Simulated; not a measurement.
```
! title: Lattice dynamics of Sn2Ge (model cell, started as cuprite)
! method: DFT LDA, scalar-relativistic, plane waves, PAW
! program: unnamed code
! settings of one run: cutoff 420 eV, 6×6×6 k-mesh, 2×2×2 q-mesh, Methfessel-Paxton occupations, smearing width 0.2 eV
! cost: 2 runs, 3 min in all on 8 threads of Arm Neoverse V2, shared host (the runs of this entry)
! notes: The structure was built from a prototype and need not be the compound’s stable phase. The program’s warnings: phonon interpolation lacks quadrupole term and vibrations at or below zero. With no gap, or one that is small against the smearing, the frequencies hang on the k mesh and the smearing, most of all near Kohn anomalies. Spin-orbit coupling is left out, which can matter for the heavy elements here. The starting cell was built on a prototype and not taken from a measurement, so the phase need not exist. These are harmonic frequencies at zero temperature: anharmonic shifts, linewidths and thermal expansion are left out.
! space group (within 0.01 Å): Pn-3m
! volume per atom: 33.8 Å³
! electronic character: no gap on this mesh
! highest optical mode at the zone centre (no LO-TO term): 253 cm⁻¹
! lowest optical zone-centre mode: -85.1 cm⁻¹
! lowest mode on the q mesh (acoustic modes at Γ apart): -103 cm⁻¹
! highest frequency on the path or at a solved wavevector: 256 cm⁻¹
! imaginary modes on the 2×2×2 q mesh: yes
CELL_PARAMETERS angstrom
5.87552 0.00000 0.00000
0.00000 5.87552 0.00000
0.00000 0.00000 5.87552
ATOMIC_POSITIONS crystal
Ge 0.00000 0.00000 0.00000
Ge 0.50000 0.50000 0.50000
Sn 0.25000 0.25000 0.25000
Sn 0.75000 0.75000 0.25000
Sn 0.75000 0.25000 0.75000
Sn 0.25000 0.75000 0.75000
```

[Logs are printed without paths, hosts, clocks, repeated set-up lines and the standing remarks that a program may print on its own settings, such as how far it seeks lower states.]

[Hosts, paths, dates, database ids (printed as entryN), source tags and the programs' standing remarks are cut or masked in the printed files.]
